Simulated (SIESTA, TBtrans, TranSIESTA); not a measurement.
# Transport through 5 layers of Pd in Nb(110), on the host's in-plane sites

Aim: how much does the transmission of 5 layers of Pd in Nb(110), on the host's in-plane sites hang on the level of theory, and what does each level cost? The current runs along the third cell vector; the first and last atoms are layers of the leads.

Calculated with SIESTA 5.4.2, TranSIESTA 5.4.2 and TBtrans 5.4.2; PBE, numerical atomic orbitals (DZP), PseudoDojo norm-conserving files converted to PSML; other levels are named step by step, in the first sound run; inputs show where later runs differ.

Report form: the programs' logs are mostly left out.

In doubt: a PseudoDojo file used here is known to give poor structures and forces (steps 3, 4, 5, 6, 7, 8, 9), which bears on pressures, cells, forces and phonons.

## (1) The starting structure

The cell holds 18 atoms: 13 Nb and 5 Pd. Cell: a = 3.320 Å, b = 2.875 Å, c = 40.328 Å, α = 90.0°, β = 90.0°, γ = 54.7°. Regions: left electrode layer, 4 atoms (4 Nb); scattering region, 10 atoms (5 Nb and 5 Pd); right electrode layer, 4 atoms (4 Nb). The structure's axis is c.

Coordinates:

```xyz
18
Lattice="3.3200 0.0000 0.0000 1.6600 2.3476 0.0000 0.0000 0.0000 40.3280" Properties=species:S:1:pos:R:3 pbc="T T T"
Nb    0.0000    0.0000    1.1738
Nb    1.6600    0.0000    3.5214
Nb    0.0000    0.0000    5.8690
Nb    1.6600    0.0000    8.2166
Nb    0.0000    0.0000   10.5642
Nb    1.6600    0.0000   12.9118
Pd    0.0000    0.0000   15.0665
Pd    1.6600    0.0000   17.0284
Pd    0.0000    0.0000   18.9902
Pd    1.6600    0.0000   20.9521
Pd    0.0000    0.0000   22.9139
Nb    1.6600    0.0000   25.0687
Nb    0.0000    0.0000   27.4162
Nb    1.6600    0.0000   29.7638
Nb    0.0000    0.0000   32.1114
Nb    1.6600    0.0000   34.4590
Nb    0.0000    0.0000   36.8066
Nb    1.6600    0.0000   39.1542
```

## (2) The electrode

The half-infinite leads enter through self-energies, which come from the Hamiltonian of one bulk principal layer. This run also gives the lead's Fermi level, to which the junction is matched.

The input, ELEC.fdf:

```
SystemLabel ELEC
NumberOfAtoms 4
NumberOfSpecies 2
%block ChemicalSpeciesLabel
  1 41 Nb
  2 46 Pd
%endblock ChemicalSpeciesLabel
LatticeConstant 1.0 Ang
%block LatticeVectors
  3.320000 0.000000 0.000000
  1.660000 2.347595 0.000000
  0.000000 0.000000 9.390378
%endblock LatticeVectors
AtomicCoordinatesFormat Ang
%block AtomicCoordinatesAndAtomicSpecies
  0.000000 0.000000 1.173797 1
  1.660000 0.000000 3.521392 1
  0.000000 0.000000 5.868986 1
  1.660000 0.000000 8.216581 1
%endblock AtomicCoordinatesAndAtomicSpecies
XC.Functional GGA
XC.Authors PBE
PAO.BasisSize DZP
PAO.EnergyShift 0.01 Ry
PAO.SplitNorm 0.15
Mesh.Cutoff 300 Ry
ElectronicTemperature 300 K
Spin non-polarized
MaxSCFIterations 200
SCF.MustConverge true
SCF.DM.Tolerance 0.0001
SCF.H.Tolerance 0.001 eV
SCF.Mixer.Method Pulay
SCF.Mixer.Weight 0.05
SCF.Mixer.History 10
WriteMullikenPop 1
%block kgrid.MonkhorstPack
  8 0 0 0.0
  0 10 0 0.0
  0 0 10 0.0
%endblock kgrid.MonkhorstPack
Diag.ParallelOverK true
TS.HS.Save true
TS.DE.Save true
```

The run is started by

```
$ OMP_NUM_THREADS=1 mpirun -n 4 siesta ELEC.fdf > dzp.lead.out
```

Elapsed: 11 s, on 4 MPI ranks of AMD EPYC 9R14 (Zen 4), shared host; peak memory 0.79 GiB.

Numbers from this step:

| Item | Value |
| --- | --- |
| free energy | -6776.6248 eV |
| Fermi energy | -4.200 eV |
| orbitals | 76 |
| largest coupling past the next principal layer | 0 eV |

SIESTA lists orbital radii in bohr. The longest on the lead's atoms, 7.97 bohr, is 4.22 Å, so two such orbitals overlap up to 8.43 Å; the nearest atoms of layers two apart are 11.85 Å apart. The projectors of the pseudopotentials let the Hamiltonian reach a little farther than the overlap.

A principal layer may touch only the next one. The stored Hamiltonian has no element past the next layer.

## (3) The junction at zero bias, case PBE, DZP

This step: PBE, numerical atomic orbitals (DZP), PseudoDojo norm-conserving files converted to PSML; open system by non-equilibrium Green functions (TranSIESTA 5.4.2).

The scattering region is made self-consistent with the leads attached; the density comes from a contour in the complex plane, and the charge is free to flow in or out.

The input, DEV.fdf:

```
SystemLabel DEV
NumberOfAtoms 18
NumberOfSpecies 2
%block ChemicalSpeciesLabel
  1 41 Nb
  2 46 Pd
%endblock ChemicalSpeciesLabel
LatticeConstant 1.0 Ang
%block LatticeVectors
  3.320000 0.000000 0.000000
  1.660000 2.347595 0.000000
  0.000000 0.000000 40.328017
%endblock LatticeVectors
AtomicCoordinatesFormat Ang
%block AtomicCoordinatesAndAtomicSpecies
  0.000000 0.000000 1.173797 1
  1.660000 0.000000 3.521392 1
  0.000000 0.000000 5.868986 1
  1.660000 0.000000 8.216581 1
  0.000000 0.000000 10.564175 1
  1.660000 0.000000 12.911770 1
  0.000000 0.000000 15.066496 2
  1.660000 0.000000 17.028354 2
  0.000000 0.000000 18.990211 2
  1.660000 0.000000 20.952069 2
  0.000000 0.000000 22.913927 2
  1.660000 0.000000 25.068653 1
  0.000000 0.000000 27.416247 1
  1.660000 0.000000 29.763842 1
  0.000000 0.000000 32.111436 1
  1.660000 0.000000 34.459031 1
  0.000000 0.000000 36.806625 1
  1.660000 0.000000 39.154220 1
%endblock AtomicCoordinatesAndAtomicSpecies
XC.Functional GGA
XC.Authors PBE
PAO.BasisSize DZP
PAO.EnergyShift 0.01 Ry
PAO.SplitNorm 0.15
Mesh.Cutoff 300 Ry
ElectronicTemperature 300 K
Spin non-polarized
MaxSCFIterations 200
SCF.MustConverge true
SCF.DM.Tolerance 0.002
SCF.H.Tolerance 0.03 eV
TS.SCF.DM.Tolerance 0.0001
TS.SCF.H.Tolerance 2.205e-04 Ry
SCF.Mixer.Method Pulay
SCF.Mixer.Weight 0.05
SCF.Mixer.History 10
WriteMullikenPop 1
%block kgrid.MonkhorstPack
  8 0 0 0.0
  0 10 0 0.0
  0 0 2 0.0
%endblock kgrid.MonkhorstPack
%block TS.Elecs
  Left
  Right
%endblock TS.Elecs
%block TS.Elec.Left
  HS ELEC.TSHS
  DM-init bulk
  chemical-potential Left
  semi-inf-direction -A3
  electrode-position 1
  bulk true
  Eta 0.0001 eV
  Out-of-core true
  tbt.Out-of-core false
%endblock TS.Elec.Left
%block TS.Elec.Right
  HS ELEC.TSHS
  DM-init bulk
  chemical-potential Right
  semi-inf-direction +A3
  electrode-position end -1
  bulk true
  Eta 0.0001 eV
  Out-of-core true
  tbt.Out-of-core false
%endblock TS.Elec.Right
%block TS.ChemPots
  Left
  Right
%endblock TS.ChemPots
%block TS.ChemPot.Left
  mu V/2
  contour.eq
    begin
      C-Left
      T-Left
    end
%endblock TS.ChemPot.Left
%block TS.Contour.C-Left
  part circle
  from -110.0 eV + V/2 to -10 kT + V/2
  points 40
  method g-legendre
%endblock TS.Contour.C-Left
%block TS.Contour.T-Left
  part tail
  from prev to inf
  points 10
  method g-fermi
%endblock TS.Contour.T-Left
%block TS.ChemPot.Right
  mu -V/2
  contour.eq
    begin
      C-Right
      T-Right
    end
%endblock TS.ChemPot.Right
%block TS.Contour.C-Right
  part circle
  from -110.0 eV - V/2 to -10 kT - V/2
  points 40
  method g-legendre
%endblock TS.Contour.C-Right
%block TS.Contour.T-Right
  part tail
  from prev to inf
  points 10
  method g-fermi
%endblock TS.Contour.T-Right
TS.Elecs.Neglect.Principal true
TS.Contours.Eq.Pole 2.5 eV
%block TS.Contours.nEq
  neq
%endblock TS.Contours.nEq
%block TS.Contour.nEq.neq
  part line
  from -|V|/2 - 5 kT to |V|/2 + 5 kT
  delta 0.02 eV
  method mid-rule
%endblock TS.Contour.nEq.neq
Diag.ParallelOverK true
SaveElectrostaticPotential true
DM.UseSaveDM true
SolutionMethod transiesta
TS.Voltage 0 eV
TS.SCF.dQ.Converge false
TS.Contours.nEq.Eta 0.005 eV
```

The run is started by

```
$ OMP_NUM_THREADS=1 mpirun -n 4 siesta DEV.fdf > dzp.scf0.out
```

Wall time 6.5 min (4 MPI ranks); peak memory 1.2 GiB.

Numbers from this step:

```
orbitals                         : 342
excess charge of the open region : -6.59e-4 e
```

The open region is not held to a fixed charge; it ends 6.6e-4 electron under neutrality, which is small. The largest force on an atom between the electrode layers and over 3 Å from them is 1.4 eV/Å, so this geometry lies well off its minimum at this level.

## (4) T(E) at 0 V, case PBE, DZP

This step: PBE, numerical atomic orbitals (DZP), PseudoDojo norm-conserving files converted to PSML; open system by non-equilibrium Green functions (TBtrans 5.4.2).

With the Hamiltonian fixed, the transmission follows on an energy grid along the real axis; no further self-consistency is needed.

The input, TBT.fdf:

```
TS.Voltage 0 eV
%block TBT.k
  16 0 0 0.0
  0 18 0 0.0
  0 0 1 0.0
%endblock TBT.k
%block TBT.Contour.line
  from -1.02 eV to 1.02 eV
  delta 0.04 eV
  method mid-rule
%endblock TBT.Contour.line
TBT.T.Bulk true
TBT.DOS.Gf true
TBT.T.Eig 0
TBT.Elecs.Eta 0.0001 eV
%include DEV.fdf
```

The run is started by

```
$ OMP_NUM_THREADS=1 mpirun -n 4 tbtrans TBT.fdf > dzp.tbt0.out
```

Run time: 51 s. Hardware: 4 MPI ranks; peak memory 0.23 GiB.

Numbers from this step:

```
transmission at the Fermi level : 0.4057
open channels of the lead       : 1.890
conductance                     : 0.4156 G₀
conductance per area            : 4.13e14 S/m²
```

One spin. Table of transmission by energy, zero at the Fermi level:

```csv
energy (eV),transmission
-1.000,0.470
-0.960,0.443
-0.880,0.384
-0.840,0.432
-0.800,0.414
-0.720,0.350
-0.680,0.366
-0.640,0.382
-0.560,0.368
-0.520,0.333
-0.440,0.363
-0.400,0.390
-0.360,0.415
-0.280,0.502
-0.240,0.508
-0.200,0.512
-0.160,0.530
-0.120,0.525
-0.080,0.490
-0.040,0.461
0.000,0.406
0.040,0.376
0.080,0.360
0.120,0.364
0.200,0.331
0.240,0.317
0.280,0.315
0.360,0.285
0.400,0.280
0.440,0.273
0.520,0.249
0.560,0.224
0.640,0.176
0.680,0.172
0.720,0.170
0.800,0.176
0.840,0.183
0.880,0.189
0.960,0.203
1.000,0.213
```

At the mean Fermi level; k in fractions of b1, b2. Transmission by k, the first 40 of 146 rows:

| k1 | k2 | weight | t |
| --- | --- | --- | --- |
| -0.4375 | 2.00e-17 | 0.006944 | 1.053 |
| -0.375 | 4.17e-18 | 0.006944 | 0.8489 |
| -0.3125 | 1.99e-17 | 0.006944 | 0.5307 |
| -0.25 | 1.98e-17 | 0.006944 | 1.96e-7 |
| -0.1875 | 2.08e-18 | 0.006944 | 1.002 |
| -0.125 | 9.90e-18 | 0.006944 | 0.6728 |
| -0.0625 | 4.95e-18 | 0.006944 | 0.1388 |
| 0 | 0 | 0.003472 | 0.1231 |
| 0.5 | -3.96e-17 | 0.003472 | 1.191 |
| -0.4375 | 0.05556 | 0.006944 | 0.578 |
| -0.375 | 0.05556 | 0.006944 | 0.1203 |
| -0.3125 | 0.05556 | 0.006944 | 0.5778 |
| -0.25 | 0.05556 | 0.006944 | 0.09162 |
| -0.1875 | 0.05556 | 0.006944 | 1.29e-9 |
| -0.125 | 0.05556 | 0.006944 | 0.5142 |
| -0.0625 | 0.05556 | 0.006944 | 0.1508 |
| 0 | 0.05556 | 0.006944 | 0.1076 |
| 0.0625 | 0.05556 | 0.006944 | 0.1397 |
| 0.125 | 0.05556 | 0.006944 | 0.8159 |
| 0.1875 | 0.05556 | 0.006944 | 0.9 |
| 0.25 | 0.05556 | 0.006944 | 0.5547 |
| 0.3125 | 0.05556 | 0.006944 | 1.42e-9 |
| 0.375 | 0.05556 | 0.006944 | 0.6415 |
| 0.4375 | 0.05556 | 0.006944 | 1.034 |
| 0.5 | 0.05556 | 0.006944 | 0.3354 |
| -0.4375 | 0.1111 | 0.006944 | 0.214 |
| -0.375 | 0.1111 | 0.006944 | 0.4554 |
| -0.3125 | 0.1111 | 0.006944 | 0.01746 |
| -0.25 | 0.1111 | 0.006944 | 0.04904 |
| -0.1875 | 0.1111 | 0.006944 | 3.53e-8 |
| -0.125 | 0.1111 | 0.006944 | 0.5407 |
| -0.0625 | 0.1111 | 0.006944 | 0.4826 |
| 0 | 0.1111 | 0.006944 | 0.2487 |
| 0.0625 | 0.1111 | 0.006944 | 0.1448 |
| 0.125 | 0.1111 | 0.006944 | 0.7096 |
| 0.1875 | 0.1111 | 0.006944 | 0.902 |
| 0.25 | 0.1111 | 0.006944 | 0.8804 |
| 0.3125 | 0.1111 | 0.006944 | 0.4861 |
| 0.375 | 0.1111 | 0.006944 | 0.3337 |
| 0.4375 | 0.1111 | 0.006944 | 0.1681 |

Mulliken DOS an atom, one spin over height of the atomic layer and energy from the Fermi level.

Ten even steps from '0' (0.08 states/eV) to '9' (3.76 states/eV), each cell a mean:
```
0000000000
0000000000
0000000000
0000000000
0000000000
0000000000
0000000000
0000000000
0000100001
1000000011
1100100111
1101110111
1112221112
2112221122
1111211112
1112321111
1101210111
1102220111
1112221111
1112221111
1112121111
1129492111
```
Columns: height of the atomic layer (Å) from 10.6 to 29.8 (not evenly spaced); rows upwards: energy from the Fermi level (eV) from -1 to 1.

One spin. Open channels of the lead against energy, zero at the Fermi level:

energy (eV), open channels of the lead and a bar from the least value:
```
   -1.000       1.35 ###########
   -0.920       1.34 ###########
   -0.800       1.31 ##########
   -0.720       1.27 #########
   -0.600       1.31 ##########
   -0.520       1.34 ###########
   -0.440       1.53 ###############
   -0.320       1.90 #######################
   -0.240       2.18 ##############################
   -0.160       2.20 ##############################
   -0.040       2.01 ##########################
    0.000       1.89 #######################
    0.040       1.79 #####################
    0.160       1.52 ###############
    0.240       1.47 ##############
    0.320       1.30 ##########
    0.440       1.10 ######
    0.520       1.08 #####
    0.600       1.01 ####
    0.720       0.91 #
    0.800       0.87 
    0.920       0.85 
    1.000       0.89 #
```

One spin; device region. The density of states, device by energy, zero at the Fermi level; read off at these points:

```csv
energy (eV),"density of states, device (states/eV)"
-1.000,8.93
-0.960,22.9
-0.880,6.56
-0.840,6.53
-0.800,5.91
-0.720,6.01
-0.680,6.98
-0.640,7.27
-0.560,6.03
-0.520,5.18
-0.440,6.95
-0.400,8.19
-0.360,6.76
-0.280,6.80
-0.240,9.33
-0.200,7.46
-0.120,6.51
-0.080,5.97
-0.040,5.66
0.000,5.41
0.040,4.63
0.080,4.18
0.120,4.18
0.200,5.00
0.240,3.16
0.280,3.17
0.360,2.74
0.400,2.54
0.440,2.47
0.520,2.33
0.560,2.10
0.640,2.06
0.680,1.77
0.720,2.12
0.800,1.54
0.840,1.48
0.880,1.48
0.960,1.98
1.000,1.50
```

The conductance is 0.416 G0. By hand: With G0 = 2e²/h = 77.48 µS, G = 0.416 × 77.48 µS = 32.2 µS, a resistance of 31.1 kΩ a cell. Per area that is a resistance of 0.00242 Ω µm², or 1.89 fΩ m² once the contact resistance of the lead's 1.896 channels (thermal mean) is taken off.

## (5) Self-consistent junction, 0 V, case basis SZP

This step: PBE, numerical atomic orbitals (SZP), PseudoDojo norm-conserving files converted to PSML; open system by non-equilibrium Green functions (TranSIESTA 5.4.2).

Changed here: basis SZP. A smaller basis is cheaper as a rule and a larger one more complete; the conductance shows what that is worth. The electrode was run again at this level first.

DEV.fdf: that of step 3 with these lines changed.

```diff
@@ -36,3 +36,3 @@
 XC.Authors PBE
-PAO.BasisSize DZP
+PAO.BasisSize SZP
 PAO.EnergyShift 0.01 Ry
```

The run is started by

```
$ OMP_NUM_THREADS=1 mpirun -n 4 siesta DEV.fdf > szp.scf0.out
```

It took 1.9 min on 4 MPI ranks; peak memory 1.1 GiB.

The open region is not held to a fixed charge; it ends 4.1e-4 electron under neutrality, which is small. The largest force on an atom between the electrode layers and over 3 Å from them is 1.1 eV/Å, so this geometry lies well off its minimum at this level.

## (6) Transmission at zero bias, case basis SZP

This step: PBE, numerical atomic orbitals (SZP), PseudoDojo norm-conserving files converted to PSML; open system by non-equilibrium Green functions (TBtrans 5.4.2).

TBT.fdf is that of step 4.

The run is started by

```
$ OMP_NUM_THREADS=1 mpirun -n 4 tbtrans TBT.fdf > szp.tbt0.out
```

Run time: 21 s. Hardware: 4 MPI ranks; peak memory 0.2 GiB.

One spin. Table of transmission by energy, zero at the Fermi level:

| energy (eV) | transmission |
| --- | --- |
| -1.000 | 0.442 |
| -0.920 | 0.429 |
| -0.800 | 0.407 |
| -0.720 | 0.352 |
| -0.680 | 0.385 |
| -0.600 | 0.378 |
| -0.520 | 0.331 |
| -0.440 | 0.375 |
| -0.320 | 0.472 |
| -0.240 | 0.467 |
| -0.160 | 0.503 |
| -0.120 | 0.505 |
| -0.040 | 0.451 |
| 0.000 | 0.409 |
| 0.040 | 0.366 |
| 0.160 | 0.339 |
| 0.240 | 0.295 |
| 0.320 | 0.281 |
| 0.440 | 0.239 |
| 0.520 | 0.215 |
| 0.600 | 0.169 |
| 0.720 | 0.141 |
| 0.800 | 0.146 |
| 0.920 | 0.159 |
| 1.000 | 0.196 |

The conductance is 0.410 G0, 1.2 % under that of the case PBE, DZP. Per area that is a resistance of 0.00245 Ω µm², or 1.92 fΩ m² once the contact resistance of the lead's 1.902 channels (thermal mean) is taken off.

## (7) Self-consistent junction, 0 V, case two zetas on s and p semicore shells

This step: PBE, numerical atomic orbitals (DZP), PseudoDojo norm-conserving files converted to PSML; open system by non-equilibrium Green functions (TranSIESTA 5.4.2).

Changed here: two zetas on s and p semicore shells. A second zeta on the semicore shells lowers the energy and can shift d bands. The electrode was run again at this level first.

DEV.fdf: that of step 5 with these lines changed.

```diff
@@ -36,3 +36,3 @@
 XC.Authors PBE
-PAO.BasisSize SZP
+PAO.BasisSize DZP
 PAO.EnergyShift 0.01 Ry
@@ -52,2 +52,22 @@
 WriteMullikenPop 1
+%block PAO.Basis
+Nb 4
+  n=4 0 2
+    0.0 0.0
+  n=5 0 2 P 1
+    0.0 0.0
+  n=4 1 2
+    0.0 0.0
+  n=4 2 2
+    0.0 0.0
+Pd 4
+  n=4 0 2
+    0.0 0.0
+  n=5 0 2 P 1
+    0.0 0.0
+  n=4 1 2
+    0.0 0.0
+  n=4 2 2
+    0.0 0.0
+%endblock PAO.Basis
 %block kgrid.MonkhorstPack
```

The run is started by

```
$ OMP_NUM_THREADS=1 mpirun -n 4 siesta DEV.fdf > semicore.scf0.out
```

Run time: 11 min. Hardware: 4 MPI ranks; peak memory 1.3 GiB.

The open region is not held to a fixed charge; it ends 2.5e-4 electron under neutrality, which is small. The largest force on an atom between the electrode layers and over 3 Å from them is 1.4 eV/Å, so this geometry lies well off its minimum at this level.

## (8) T(E) at 0 V, case two zetas on s and p semicore shells

This step: PBE, numerical atomic orbitals (DZP), PseudoDojo norm-conserving files converted to PSML; open system by non-equilibrium Green functions (TBtrans 5.4.2).

TBT.fdf is that of step 6.

The run is started by

```
$ OMP_NUM_THREADS=1 mpirun -n 4 tbtrans TBT.fdf > semicore.tbt0.out
```

It took 82 s on 4 MPI ranks; peak memory 0.24 GiB.

One spin. The transmission by energy, zero at the Fermi level:

energy (eV), transmission and a bar from the least value:
```
   -1.000      0.473 ##########################
   -0.960      0.428 ######################
   -0.880      0.392 ###################
   -0.840      0.442 #######################
   -0.800      0.423 #####################
   -0.720      0.337 ##############
   -0.680      0.367 #################
   -0.640      0.396 ###################
   -0.560      0.377 #################
   -0.520      0.336 ##############
   -0.440      0.369 #################
   -0.400      0.396 ###################
   -0.360      0.429 ######################
   -0.280      0.504 ############################
   -0.240      0.525 ##############################
   -0.200      0.510 #############################
   -0.120      0.515 #############################
   -0.080      0.486 ###########################
   -0.040      0.456 ########################
    0.000      0.405 ####################
    0.040      0.378 ##################
    0.080      0.364 ################
    0.120      0.374 #################
    0.200      0.325 #############
    0.240      0.323 #############
    0.280      0.325 #############
    0.360      0.294 ###########
    0.400      0.292 ##########
    0.440      0.287 ##########
    0.520      0.248 #######
    0.560      0.229 #####
    0.640      0.184 #
    0.680      0.181 #
    0.720      0.170 
    0.800      0.183 #
    0.840      0.186 #
    0.880      0.185 #
    0.960      0.205 ###
    1.000      0.212 ####
```

The conductance is 0.415 G0, within 0.5 % of that of the case PBE, DZP. Per area that is a resistance of 0.00243 Ω µm², or 1.89 fΩ m² once the contact resistance of the lead's 1.873 channels (thermal mean) is taken off.

## (9) Self-consistent junction, 0 V, case basis TZP

This step: PBE, numerical atomic orbitals (TZP), PseudoDojo norm-conserving files converted to PSML; open system by non-equilibrium Green functions (TranSIESTA 5.4.2).

Changed here: basis TZP. A smaller basis is cheaper as a rule and a larger one more complete; the conductance shows what that is worth. The electrode was run again at this level first.

DEV.fdf: that of step 7 with these lines changed.

```diff
@@ -36,3 +36,3 @@
 XC.Authors PBE
-PAO.BasisSize DZP
+PAO.BasisSize TZP
 PAO.EnergyShift 0.01 Ry
@@ -52,22 +52,2 @@
 WriteMullikenPop 1
-%block PAO.Basis
-Nb 4
-  n=4 0 2
-    0.0 0.0
-  n=5 0 2 P 1
-    0.0 0.0
-  n=4 1 2
-    0.0 0.0
-  n=4 2 2
-    0.0 0.0
-Pd 4
-  n=4 0 2
-    0.0 0.0
-  n=5 0 2 P 1
-    0.0 0.0
-  n=4 1 2
-    0.0 0.0
-  n=4 2 2
-    0.0 0.0
-%endblock PAO.Basis
 %block kgrid.MonkhorstPack
```

The run is started by

```
$ OMP_NUM_THREADS=1 mpirun -n 4 siesta DEV.fdf > tzp.scf0.out
```

Run time: 16 min. Hardware: 4 MPI ranks; peak memory 1.5 GiB.

The open region is not held to a fixed charge; it ends 6.4e-4 electron under neutrality, which is small. The largest force on an atom between the electrode layers and over 3 Å from them is 1.4 eV/Å, so this geometry lies well off its minimum at this level.

[end of part 1 of 2]

[Logs are printed without paths, hosts, clocks, repeated set-up lines and the standing remarks that a program may print on its own settings, such as how far it seeks lower states.]

[Hosts, paths, dates, database ids (printed as entryN), source tags and the programs' standing remarks are cut or masked in the printed files.]
